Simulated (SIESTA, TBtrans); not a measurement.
# 17 atomic layers of InAs(001), As-terminated, between W(100) leads (relaxed at zero bias, lead layers held): electron transport, part 3 of 3

Which level of theory is enough for the transmission of 17 atomic layers of InAs(001), As-terminated, between W(100) leads (relaxed at zero bias, lead layers held)? The current runs along the third cell vector; the first and last atoms are layers of the leads.

SIESTA 5.4.2 and TBtrans 5.4.2; PBE, numerical atomic orbitals (DZP), PseudoDojo norm-conserving files converted to PSML; other levels are named step by step (the session's first sound run).

So far, conductance (G₀): step 5 (T(E) at 0 V, case PBE, DZP, periodic) 0.0176. Also open channels of the lead: step 5 2.57.

## (7) Transmission at zero bias, case basis SZP

This step: PBE, numerical atomic orbitals (SZP), PseudoDojo norm-conserving files converted to PSML; Hamiltonian of the periodic cell between leads' self-energies (TBtrans 5.4.2).

Input file TBT.fdf:

```
TS.Voltage 0 eV
TBT.HS DEV.TSHS
%block TBT.k
  12 0 0 0.0
  0 12 0 0.0
  0 0 1 0.0
%endblock TBT.k
%block TBT.Contour.line
  from -1.02 eV to 1.02 eV
  delta 0.04 eV
  method mid-rule
%endblock TBT.Contour.line
TBT.T.Bulk true
TBT.DOS.Gf true
TBT.T.Eig 0
TBT.Elecs.Eta 0.0001 eV
%include DEV.fdf
```

On the command line:

```sh
> OMP_NUM_THREADS=1 mpirun -n 4 tbtrans TBT.fdf > szp.tbt0.out
```

Output:

```text
[set-up: chosen lines alone; mixer, timer, moment and ruler lines and repeats of a warning are left out throughout]
                           *  WELCOME TO TBtrans  *
reinit: Reading from file TBT.fdf
reinit: System Label: DEV
tbt: Number of transport k-points = 74
tbt: Electronic temperature (reference)             =  300.0000 K
tbt: No applied bias
tbt:           >> Electrodes <<
tbt: >> Left
tbt:   Chemical shift                               =    0.000000 eV
tbt:   Electronic temperature                       =  300.000000 K
[...]
tbt:   Electronic temperature                       =  300.000000 K
tbt:   Electrode self-energy imaginary Eta          =  0.1000E-03 eV
ts:              >> TBtrans contour <<
 Left principal cell is perfect!
 Right principal cell is perfect!
Region (27): [A]-device
  [ 9 -- 35 ]
  [ 1 -- 8 ]
  [ 9 -- 14 ]
  [ 36 -- 43 ]
  [ 28 -- 35 ]
Region (5): [TRI] device region
tbt: [memory] sum of electrode and sparse: 12.922 MB
tbt: Estimated file size of DEV.TBT.nc: 8.345 MB
[...]
Currents (ensure entire Fermi function window):
Left -> Right, V [V] / I [A]:  0.00000     V /  0.00000     A
Left -> Right, V [V] / P [W]:  0.00000     V /  0.00000     W
```

The job ended after 2.4 min (4 MPI ranks of Arm Neoverse V1, shared host; peak memory 0.24 GiB).

Numbers from this step:

| Item | Value |
| --- | --- |
| transmission at the Fermi level | 0.02205 |
| open channels of the lead | 2.595 |
| conductance | 0.02080 G₀ |
| conductance per area | 7.97e12 S/m² |

One spin. Transmission against energy, zero at the Fermi level:

energy (eV), transmission and a bar:
```
   -1.000      0.010 #
   -0.960      0.015 ##
   -0.880      0.011 ##
   -0.840      0.028 ####
   -0.800      0.003 
   -0.720      0.004 
   -0.680      0.000 
   -0.640      0.000 
   -0.560      0.002 
   -0.520      0.002 
   -0.440      0.003 
   -0.400      0.005 #
   -0.360      0.006 #
   -0.280      0.003 
   -0.240      0.005 #
   -0.200      0.015 ##
   -0.120      0.018 ##
   -0.080      0.031 ####
   -0.040      0.018 ##
    0.000      0.022 ###
    0.040      0.030 ####
    0.080      0.004 
    0.120      0.002 
    0.200      0.002 
    0.240      0.002 
    0.280      0.002 
    0.360      0.004 
    0.400      0.005 #
    0.440      0.016 ##
    0.520      0.037 #####
    0.560      0.020 ###
    0.600      0.053 #######
    0.640      0.030 ####
    0.680      0.036 #####
    0.720      0.043 ######
    0.800      0.129 #################
    0.840      0.126 #################
    0.880      0.139 ###################
    0.960      0.209 ############################
    1.000      0.221 ##############################
```

The conductance is 0.0208 G0, 18 % over that of the case PBE, DZP, periodic. Per area that is a resistance of 0.126 Ω µm².

## (8) The ladder of levels

This step: transmission of one junction over levels of basis, functional and code, with cost (SIESTA post-processed).

The levels are set side by side. They share one geometry, unless a row names other leads, so they differ by the settings that each row names.

Times from shared hosts. Ladder, by row:

```csv
level,program,"T at E_F, sum over listed spins",conductance (G0),r.m.s. of T(E) from the first row,"core-minutes, all zero-bias steps"
"PBE, DZP, periodic",TBtrans,0.01612,0.01764,0,80.95
basis SZP,TBtrans,0.02205,0.0208,0.01488,32.54
```

1e-10 stands for smaller values and for energies where a level's lead has no channel. Transmission against energy, zero at the Fermi level:

```
energy (eV)  PBE, DZP, periodic  basis SZP
     -1.000             0.00797     0.0105
     -0.960              0.0322     0.0153
     -0.920              0.0203    0.00697
     -0.880              0.0139     0.0115
     -0.800              0.0402    0.00280
     -0.720              0.0222    0.00386
     -0.640              3.7e-4     2.4e-4
     -0.600              3.7e-4     3.5e-4
     -0.520             0.00417    0.00154
     -0.440             0.00698    0.00334
     -0.360             0.00836    0.00589
     -0.320             0.00916    0.00570
     -0.240             0.00473    0.00483
     -0.160              0.0230     0.0249
     -0.120              0.0207     0.0178
     -0.080              0.0311     0.0311
     -0.040              0.0202     0.0175
      0.000              0.0161     0.0220
      0.040              0.0187     0.0296
      0.120             0.00554    0.00226
      0.160             0.00533    0.00283
      0.240             0.00602    0.00229
      0.320             0.00427    0.00364
      0.360             0.00541    0.00351
      0.440              0.0208     0.0159
      0.520              0.0250     0.0370
      0.600              0.0347     0.0532
      0.640              0.0417     0.0303
      0.720              0.0639     0.0431
      0.800               0.122      0.129
      0.840               0.164      0.126
      0.880               0.125      0.139
      0.920               0.177      0.132
      1.000               0.253      0.221
```

## (9) Results

```yaml
conductance_pbe_dzp_periodic: 0.0176 G₀
conductance_basis_szp: 0.0208 G₀
largest_force_component_left_on_a_free_atom_in_the_relaxation_shown_at_its_settings: 0.0938 eV/Å
```

**Reading.** The conductance is 0.0176 G0 by PBE, DZP, periodic and spans 0.0176 (PBE, DZP, periodic) to 0.0208 G0 (basis SZP) over the 2 levels of the ladder counted here; side tests aren't counted. So the choice matters moderately. In the case PBE, DZP, periodic the junction passes 0.70 % of what the lead's channels allow. Among rungs that give a conductance the cost spans 33 to 81 core-minutes on shared hosts, where costs within about 30 % count as alike and the number of cycles enters too; no other level comes within 10 % of the conductance by PBE, DZP, periodic. In the case basis SZP T(E) doesn't run one way near the Fermi level; it lies from 0.0038 to 0.031 within 0.08 eV. The transverse mesh and the energy step were not refined, so the conductance is not shown to be converged. The join to the bulk electrodes is poor in 1 of the transmission runs shown, as the density of states beside them shows, so differences of a few per cent between cases aren't significant. The barrier is strained to the lead's lattice, with one termination and registry; semilocal functionals give it too small a gap. Spin-orbit coupling is left out. Of the session's 8 records, 1 is not shown: repeated electrode runs and relaxations, cycles of the same form as earlier ones, some side tests of settings, or summaries that rest on unsound runs.

[Logs are printed without paths, hosts, clocks, repeated set-up lines and the standing remarks that a program may print on its own settings, such as how far it seeks lower states.]

[Hosts, paths, dates, database ids (printed as entryN), source tags and the programs' standing remarks are cut or masked in the printed files.]

[The hand estimate by Mott's formula is printed only where it lies within 25 % of the full integral.]
